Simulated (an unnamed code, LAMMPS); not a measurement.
# Free surface of ionic liquid triethylsulfonium formate with water at 340 K (81 atoms): cheaper and dearer calculations compared, part 2 of 4

One fixed geometry of free surface of ionic liquid triethylsulfonium formate with water at 340 K (81 atoms) is solved on a ladder of settings. A setting counts as converged where the r.m.s. difference of forces stays under 1 % of the r.m.s. force.

unnamed code; Kohn-Sham DFT, PBE+D4, PAW (set soft_2), plane waves.

The cell: 21 C, 3 S, 50 H and 7 O. The network of contacts between molecules at the start is that of the classical potential that made the cell. Beside vacuum, support functions can miss their usual error bounds without a warning. Sampling is at Γ alone, for a cell whose shortest periodic width is 9 Å.

So far. Step 4 (Cutoff 300 eV): Forces differ from the reference by 73 meV/Å r.m.s., 7.7 % of their size, far over a tolerance of 1 %; the energy by +96 meV/atom and the gap by +0.0056 eV. The setting is coarser than the default on purpose.

### Step 5. Support functions high

With localised support functions most steps grow linearly with size, though the diagonalisation grows faster unless the density matrix is cut; this run measures error and cost at this size.

This step: Kohn-Sham DFT, PBE+D4, PAW (set soft_2), localised support functions (high) (unnamed code).

File input.yaml:

```yaml
crystal:
  lattice:
    - [8.57364, 0.0, 0.0]
    - [0.0, 8.57364, 0.0]
    - [0.0, 0.0, 21.34624]
  atoms:
    [... the 81 atom lines of step 3 ...]
kpoints:
  mp_grid: { grid: [1, 1, 1] }
hamiltonian:
  xc: pbe
  dispersion: d4
scf:
  occupations: { method: fixed }
  eigensolver: { kind: { support_functions: { accuracy: high } } }
  mixing: { beta: 0.2 }
  max_iter: 150
output:
  forces: true
  populations: true
  dos:
    method: { smearing: { sigma: 0.15 } }
    de: 0.1
    projected: { site_lists: { C: [C], H: [H], O: [O], S: [S] } }
  eigenvalues: true
```

The run is started by

```console
dft run input.yaml --threads 4 --pin off --max-ram 8192MiB --backend cpu --events-out ev --progress --plain --runs-dir out
```

Numbers of over 12 decimals in the logs are rounded to 6 here.

The program printed:

```text
Warning: scf.eigensolver.kind.support_functions: disabling space-group detection — the functions' gradient is summed over unrotated k-points, so no spatial operation reduces the k-mesh or symmetrises the density; time reversal is kept, so that k and −k are solved as one point where they differ and the mesh holds both, and exact exchange and, on two spinor components, a DFT+U term hold to it where the run has them: [...]
Warning: basis.ecutwfc = 631 eV, auto-derived: no grid that the accuracy of the support functions lays serves the files at the lower one that their records recommend; a deck with other species or settings can derive another value
settings of this run that can trade accuracy for cost: scf.eigensolver.kind.support_functions [...]
Engine: dft, x86_64-unknown-linux-gnu
Pseudopotentials: kind: paw
Pseudopotential: C, paw, valence charge 4, recommended cutoff 420 eV (normal), C.paw
Pseudopotential: S, paw, valence charge 6, recommended cutoff 420 eV (normal), S.paw
Pseudopotential: H, paw, valence charge 1, recommended cutoff 420 eV (normal), H.paw
Pseudopotential: O, paw, valence charge 6, recommended cutoff 420 eV (normal), O.paw
[... 5 lines on functional and potentials left out ...]
Error: memory limit exceeded: the `scf loop` phase needs 9.17 GiB against the run's memory maximum of 8.00 GiB; largest carriers: support functions 6.01 GiB, kept support functions 0.99 GiB, density mixer 0.67 GiB, ion tables 0.46 GiB, unmodelled-tail allowance 0.36 GiB; [...]
with nothing else changed it takes a maximum of at least 9.17 GiB, with nothing to spare, and 10.09 GiB leaves up to a tenth: --max-ram 10.09GiB where that set the maximum, else more of the term that did, and with no share typed, where 10.09 GiB is over 0.88 of the host's memory or its container's limit, [...]
```

The job ended after 6.8 s (4 threads of Intel Xeon Platinum 8488C (Sapphire Rapids), shared host; peak memory 0.72 GiB).

The run ended with an error.

The program's message: “Error: memory limit exceeded: the `scf loop` phase needs 9.17 GiB against the run's memory maximum of 8.00 GiB; largest carriers: support functions 6.01 GiB, kept support functions 0.99 GiB, density m …”

The refusal is over memory: the job needs 9.17 GiB where 8.00 GiB were allowed.

### Step 6. Support functions high

After the refusal for memory the run is tried again with basis.xc_grid typed, in the hope of saving memory. Against the reference, the basis becomes support functions and the exchange-correlation grid changes.

input.yaml, as its differences from that of step 5:

```diff
@@ -25 +25,3 @@
   eigenvalues: true
+basis:
+  xc_grid: 1
```

The program printed:

```text
Warning: scf.eigensolver.kind.support_functions: disabling space-group detection — the functions' gradient is summed over unrotated k-points, so no spatial operation reduces the k-mesh or symmetrises the density; time reversal is kept, so that k and −k are solved as one point where they differ and the mesh holds both, and exact exchange and, on two spinor components, a DFT+U term hold to it where the run has them: [...]
Warning: basis.ecutwfc = 631 eV, auto-derived: no grid that the accuracy of the support functions lays serves the files at the lower one that their records recommend; a deck with other species or settings can derive another value
Warning: support functions under the default level of basis.xc_grid: at basis.xc_grid: 1 exchange and correlation are summed on fewer points, where forces can miss the bounds of the functions' level; take no difference of energies between a run at 1 and one at another level, and run at basis.xc_grid: [...]
settings of this run that can trade accuracy for cost: scf.eigensolver.kind.support_functions [...]
Engine: dft, x86_64-unknown-linux-gnu
Pseudopotentials: kind: paw
Pseudopotential: C, paw, valence charge 4, recommended cutoff 420 eV (normal), C.paw
Pseudopotential: S, paw, valence charge 6, recommended cutoff 420 eV (normal), S.paw
Pseudopotential: H, paw, valence charge 1, recommended cutoff 420 eV (normal), H.paw
Pseudopotential: O, paw, valence charge 6, recommended cutoff 420 eV (normal), O.paw
[... 5 lines on functional and potentials left out ...]
Error: memory limit exceeded: the `scf loop` phase needs 9.12 GiB against the run's memory maximum of 8.00 GiB; largest carriers: support functions 6.01 GiB, kept support functions 0.99 GiB, density mixer 0.67 GiB, iteration grids 0.44 GiB, unmodelled-tail allowance 0.36 GiB; [...]
with nothing else changed it takes a maximum of at least 9.12 GiB, with nothing to spare, and 10.03 GiB leaves up to a tenth: --max-ram 10.03GiB where that set the maximum, else more of the term that did, and with no share typed, where 10.03 GiB is over 0.88 of the host's memory or its container's limit, [...]
```

It took 7.2 s on 4 threads; peak memory 0.72 GiB.

The run ended with an error.

The program's message: “Error: memory limit exceeded: the `scf loop` phase needs 9.12 GiB against the run's memory maximum of 8.00 GiB; largest carriers: support functions 6.01 GiB, kept support functions 0.99 GiB, density m …”

The refusal is over memory: the job needs 9.12 GiB where 8.00 GiB were allowed.

### Step 7. JTH PAW set

The potentials are swapped, which tests an error that a higher cutoff doesn't remove.

This step: Kohn-Sham DFT, PBE+D4, PAW (jth set), plane waves (unnamed code).

input.yaml, the sections that differ from step 6:

```yaml
hamiltonian:
  xc: pbe
  dispersion: d4
  pseudopotentials: { kind: paw, source: jth }
scf:
  occupations: { method: fixed }
# crystal, kpoints, output: as in step 6
# basis: removed
```

The program printed:

```text
Warning: <dir> the checks of this C dataset prove no rule for summing its radial tables, as where they were carried onto another mesh than they were made on, and Gregory's rule is taken, under which a leading mesh point left out moves its sums only by what lay on the interval it spanned. [...]
Warning: <dir> the checks of this S dataset prove no rule for summing its radial tables, as where they were carried onto another mesh than they were made on, and Gregory's rule is taken, under which a leading mesh point left out moves its sums only by what lay on the interval it spanned. [...]
Warning: <dir> the checks of this H dataset prove no rule for summing its radial tables, as where they were carried onto another mesh than they were made on, and Gregory's rule is taken, under which a leading mesh point left out moves its sums only by what lay on the interval it spanned. [...]
Warning: <dir> the checks of this O dataset prove no rule for summing its radial tables, as where they were carried onto another mesh than they were made on, and Gregory's rule is taken, under which a leading mesh point left out moves its sums only by what lay on the interval it spanned. [...]
Engine: dft, x86_64-unknown-linux-gnu
Pseudopotentials: kind: paw
Pseudopotential: C, paw, valence charge 4, recommended cutoff 780 eV (normal), C.paw
Pseudopotential: S, paw, valence charge 6, recommended cutoff 780 eV (normal), S.paw
Pseudopotential: H, paw, valence charge 1, recommended cutoff 630 eV (normal), H.paw
Pseudopotential: O, paw, valence charge 6, recommended cutoff 1380 eV (normal), O.paw
Functional definition: PBE
  parameter kappa = 0.804
  parameter beta = 0.066725
  exchange = pbe_x(kappa = kappa, mu = beta*pi^2/3)
  correlation = pbe_c(beta = beta)
Error: memory limit exceeded: the `scf loop` phase needs 8.03 GiB against the run's memory maximum of 8.00 GiB; largest carriers: ion tables 2.06 GiB, density mixer 1.67 GiB, eigensolver slots 1.03 GiB, iteration grids 0.94 GiB, xc box scratch 0.40 GiB; this run sums exchange and correlation above basis.xc_grid: [...]
with nothing else changed it takes a maximum of at least 8.04 GiB, with nothing to spare, and 8.84 GiB leaves up to a tenth: --max-ram 8.84GiB where that set the maximum, else more of the term that did, and with no share typed, where 8.84 GiB is over 0.88 of the host's memory or its container's limit, [...]
```

The job ended after 2.7 s (4 threads; peak memory 1.4 GiB).

The run ended with an error.

The program's message: “Error: memory limit exceeded: the `scf loop` phase needs 8.03 GiB against the run's memory maximum of 8.00 GiB; largest carriers: ion tables 2.06 GiB, density mixer 1.67 GiB, eigensolver slots 1.03 Gi …”

The refusal is over memory: the job needs 8.03 GiB where 8.00 GiB were allowed.

### Step 8. JTH PAW set (1380 eV)

After the refusal for memory the run is tried again with basis.xc_grid typed, in the hope of saving memory. Against the reference, the potentials change, the cutoff goes from 420 to 1380 eV and the exchange-correlation grid changes.

input.yaml, as its differences from that of step 7:

```diff
@@ -23 +23,3 @@
   eigenvalues: true
+basis:
+  xc_grid: 1
```

The program printed:

```text
[...]
Warning: basis.ecutrho_ratio 8 (ecutrho = 11040 eV, dense FFT grid 150×150×375): the grid does not resolve the core-correction charge of C (measure 0.11 e/Å^2.5); warned from 0.08. The energy and each atom's force then go with where the atoms sit on the grid: [figures from the program's tests cut] [...]
[...]
Crystal: 81 atoms, lattice volume = 1569.105 Å³
Basis set: ecut = 1380 eV, 182453 PW (Γ)
Bands: 178, of which v1, the nominal top of the filled ones, is band 97 counted from 1 (96 counted from 0)
Symmetry: 1 space group operations
[...]
k-points: 1
[...]
SCF iter   1: F=—  HF=-12794.982715 eV  |F-HF|=—  |Δ(HF+E_count)|=         —  Δρ=9.04e-2  dr2=1.49e2  ethr=3.10e-3  ⟨swp⟩=8.0  Hψ=1946  notcnv=0  defer=75
[...]
SCF iter  11: F=—  HF=-12746.001386 eV  |F-HF|=—  |Δ(HF+E_count)|=   1.11e-7  Δρ=6.89e-6  dr2=5.90e-7  ethr=2.40e-9  ⟨swp⟩=2.0  Hψ=299  notcnv=0  defer=77
SCF iter  12: F=-12746.001386 eV  HF=-12746.001386 eV  |F-HF|=2.12e-8  |Δ(HF+E_count)|=   5.23e-8  Δρ=2.14e-6  dr2=3.37e-8  ethr=5.15e-11  ⟨swp⟩=47.0  Hψ=2767  notcnv=0
SCF 1 converged in 12 iterations: F = -12746.001386 eV  dr2 = 3.37e-8
[...]
SCF converged after 12 iterations
the last check of whether an eigenvalue changes by more than its tolerance under the output density was not made (no_room)
Free energy (F): -12746.001386 eV
[...]
Internal energy: -12746.001386 eV  (E = F + TS)
E sigma→0 (E₀):  -12746.001386 eV
Fermi energy:    -1.823276 eV
[...]
Σ components = -12746.001386   (vs F -12746.001386, Δ=0.00e0)
--- Forces (eV/Å), atoms counted from 1 ---
  atom   1  C     -0.37329716    -0.39700771    -0.00102268
  atom   2  C     -1.38450965    -1.30769959     0.54754768
  atom   3  S      0.12425246     2.85586323     2.22525404
  atom   4  C      1.46404161     1.27651533    -1.47777557
[...]
atom  81  H      0.08970440    -0.81846881     0.34509786
  max |Σ_I F_I| component: 1.09e-2 eV/Å
--- Band table (eV) ---
[...]
--- Löwdin populations: 81 sites ---
  site symbol       q [e]
     0      C      4.4495
     1      C      4.3198
     2      S      5.3143
[...]
80      H      0.6192
  spilling = 0.015363 (of n_electrons = 194.000000)
```

It took 86 s on 4 threads; peak memory 7.6 GiB; 5.2 min of CPU time.

The program notes that the model core is not resolved on the grid and it cut back its work space to fit the memory limit. Further notices: radial quadrature taken.

Keys that differ from the reference: basis.xc_grid = 1, hamiltonian.pseudopotentials.kind = "paw" and hamiltonian.pseudopotentials.source = "jth".

Forces differ from the reference by 12 meV/Å r.m.s., 1.3 % of their size. It took 86 s and 12 cycles; the reference's time can't be set against it, since the two runs asked for unlike analyses.

### Step 9. Dispersion D3(BJ)

One dispersion term is swapped for another; the reference holds D4. Such a term doesn't depend on the density, so the levels stay.

This step: Kohn-Sham DFT, PBE+D3(BJ), PAW (set soft_2), plane waves (unnamed code).

input.yaml, as its differences from that of step 8:

```diff
@@ -11,4 +11,3 @@
   xc: pbe
-  dispersion: d4
-  pseudopotentials: { kind: paw, source: jth }
+  dispersion: d3bj
 scf:
@@ -23,3 +22 @@
   eigenvalues: true
-basis:
-  xc_grid: 1
```

The program printed:

```text
[...]
Crystal: 81 atoms, lattice volume = 1569.105 Å³
Basis set: ecut = 420 eV, 30647 PW (Γ), exchange–correlation on 120×120×288 points (8 copies of the dense FFT grid, shifted against one another)
Bands: 178, of which v1, the nominal top of the filled ones, is band 97 counted from 1 (96 counted from 0)
Symmetry: 1 space group operations
[...]
k-points: 1
[...]
SCF iter   1: F=—  HF=-12746.936485 eV  |F-HF|=—  |Δ(HF+E_count)|=         —  Δρ=5.64e-3  dr2=1.20e0  ethr=1.77e-3  ⟨swp⟩=4.0  Hψ=652  notcnv=0  defer=79
[...]
SCF iter   9: F=—  HF=-12746.487271 eV  |F-HF|=—  |Δ(HF+E_count)|=   7.11e-7  Δρ=5.41e-6  dr2=3.08e-7  ethr=1.83e-9  ⟨swp⟩=2.0  Hψ=199  notcnv=0  defer=75
SCF iter  10: F=-12746.487272 eV  HF=-12746.487272 eV  |F-HF|=2.58e-8  |Δ(HF+E_count)|=   2.38e-7  Δρ=1.69e-6  dr2=2.87e-8  ethr=5.15e-11  ⟨swp⟩=19.0  Hψ=1446  notcnv=0
SCF 1 converged in 10 iterations: F = -12746.487272 eV  dr2 = 2.87e-8
[...]
SCF converged after 10 iterations
Free energy (F): -12746.487272 eV
[...]
Internal energy: -12746.487272 eV  (E = F + TS)
E sigma→0 (E₀):  -12746.487272 eV
Fermi energy:    -1.812147 eV
[...]
Σ components = -12746.487272   (vs F -12746.487272, Δ=0.00e0)
--- Forces (eV/Å), atoms counted from 1 ---
  atom   1  C     -0.40223716    -0.40955332     0.00820010
  atom   2  C     -1.36830570    -1.29313011     0.55821647
  atom   3  S      0.10358028     2.81254507     2.20929209
  atom   4  C      1.45584249     1.29378924    -1.46311310
[...]
atom  81  H      0.11295538    -0.87137130     0.35479627
  max |Σ_I F_I| component: 1.01e-4 eV/Å
--- Band table (eV) ---
[...]
--- Löwdin populations: 81 sites ---
  site symbol       q [e]
     0      C      4.4583
     1      C      4.3441
     2      S      5.2625
[...]
80      H      0.6196
  spilling = 0.014864 (of n_electrons = 194.000000)
```

The job ended after 8.5 s (4 threads; peak memory 1.4 GiB; 30 s of CPU time).

Forces differ from the reference by 2.8 meV/Å r.m.s., 0.30 % of their size.

### Step 10. Support functions low

With localised support functions most steps grow linearly with size, though the diagonalisation grows faster unless the density matrix is cut; this run measures error and cost at this size.

This step: Kohn-Sham DFT, PBE+D4, PAW (set soft_2), localised support functions (low) (unnamed code).

input.yaml, as its differences from that of step 9:

```diff
@@ -11,5 +11,8 @@
   xc: pbe
-  dispersion: d3bj
+  dispersion: d4
 scf:
   occupations: { method: fixed }
+  eigensolver: { kind: { support_functions: { accuracy: low } } }
+  mixing: { beta: 0.2 }
+  max_iter: 150
 output:
```

The program printed:

```text
[...]
Crystal: 81 atoms, lattice volume = 1569.105 Å³
Basis set: ecut = 420 eV, 30647 PW (Γ), exchange–correlation on 120×120×300 points (8 copies of the dense FFT grid, shifted against one another)
Bands: 117, of which v1, the nominal top of the filled ones, is band 97 counted from 1 (96 counted from 0)
Symmetry: 1 space group operations
k-points: 1
[...]
SCF iter   1: F=—  HF=-12778.775656 eV  |F-HF|=—  |Δ(HF+E_count)|=         —  Δρ=8.50e-2  dr2=1.37e2  ethr=1.00e-1
[...]
SCF iter  15: F=—  HF=-12746.502916 eV  |F-HF|=—  |Δ(HF+E_count)|=   1.01e-4  Δρ=3.35e-5  dr2=1.77e-5  ethr=2.65e-8  κ⁻¹=4.9e-5(r=7)
SCF iter  16: F=-12746.503093 eV  HF=-12746.503099 eV  |F-HF|=6.23e-6  |Δ(HF+E_count)|=   1.83e-4  Δρ=2.59e-5  dr2=9.54e-6  ethr=9.15e-9
SCF 1 converged in 16 iterations: F = -12746.504218 eV  dr2 = 9.54e-6
[...]
output.dos: on the support functions the solved levels are converged up to 4.391 eV from the Fermi level, so that the curves end at 3.538 eV, below the run's highest bands: a larger scf.n_extra_bands or scf.max_iter (beside forces or a stress its default or more) can extend them
SCF converged after 16 iterations
Stability not checked: this state was not tested for a lower state beside it, because the mixer in use, unlike msr1, does not test its closes by its own steps (another_mixer; see scf.mixing.algorithm and scf.lower_state_search)
Free energy (F): -12746.504218 eV
[...]
Internal energy: -12746.504218 eV  (E = F + TS)
E sigma→0 (E₀):  -12746.504218 eV
Fermi energy:    -1.813070 eV
[...]
Σ components = -12746.504218   (vs F -12746.504218, Δ=0.00e0)
--- Forces (eV/Å), atoms counted from 1 ---
  atom   1  C     -0.40292334    -0.41334118     0.00934609
  atom   2  C     -1.36046219    -1.28536211     0.56722541
  atom   3  S      0.10624836     2.81085398     2.20691886
  atom   4  C      1.44952195     1.29745596    -1.45605089
[...]
atom  81  H      0.13295707    -0.88587207     0.36536315
  max |Σ_I F_I| component: 2.22e-3 eV/Å
--- Band table (eV) ---
[...]
--- Löwdin populations: 81 sites ---
  site symbol       q [e]
     0      C      4.4583
     1      C      4.3439
     2      S      5.2624
[...]
80      H      0.6197
  spilling = 0.014870 (of n_electrons = 194.000000)
[...]
```

Wall time 79 s (4 threads); peak memory 2.8 GiB.

The program notes that the band table was not solved further than the SCF left it and it switched symmetry off.

Keys that differ from the reference: support_functions.accuracy = "low", scf.max_iter = 150 and scf.mixing.beta = 0.2.

Forces differ from the reference by 6.5 meV/Å r.m.s., 0.69 % of their size, within a tolerance of 1 %; the energy by -3.7 meV/atom. It took 79 s and 16 cycles; the reference's time can't be set against it, since the two runs asked for unlike analyses.

[end of part 2 of 4]

[Logs are printed without paths, hosts, clocks, repeated set-up lines and the standing remarks that a program may print on its own settings, such as how far it seeks lower states.]

[Hosts, paths, dates, database ids (printed as entryN), source tags and the programs' standing remarks are cut or masked in the printed files.]
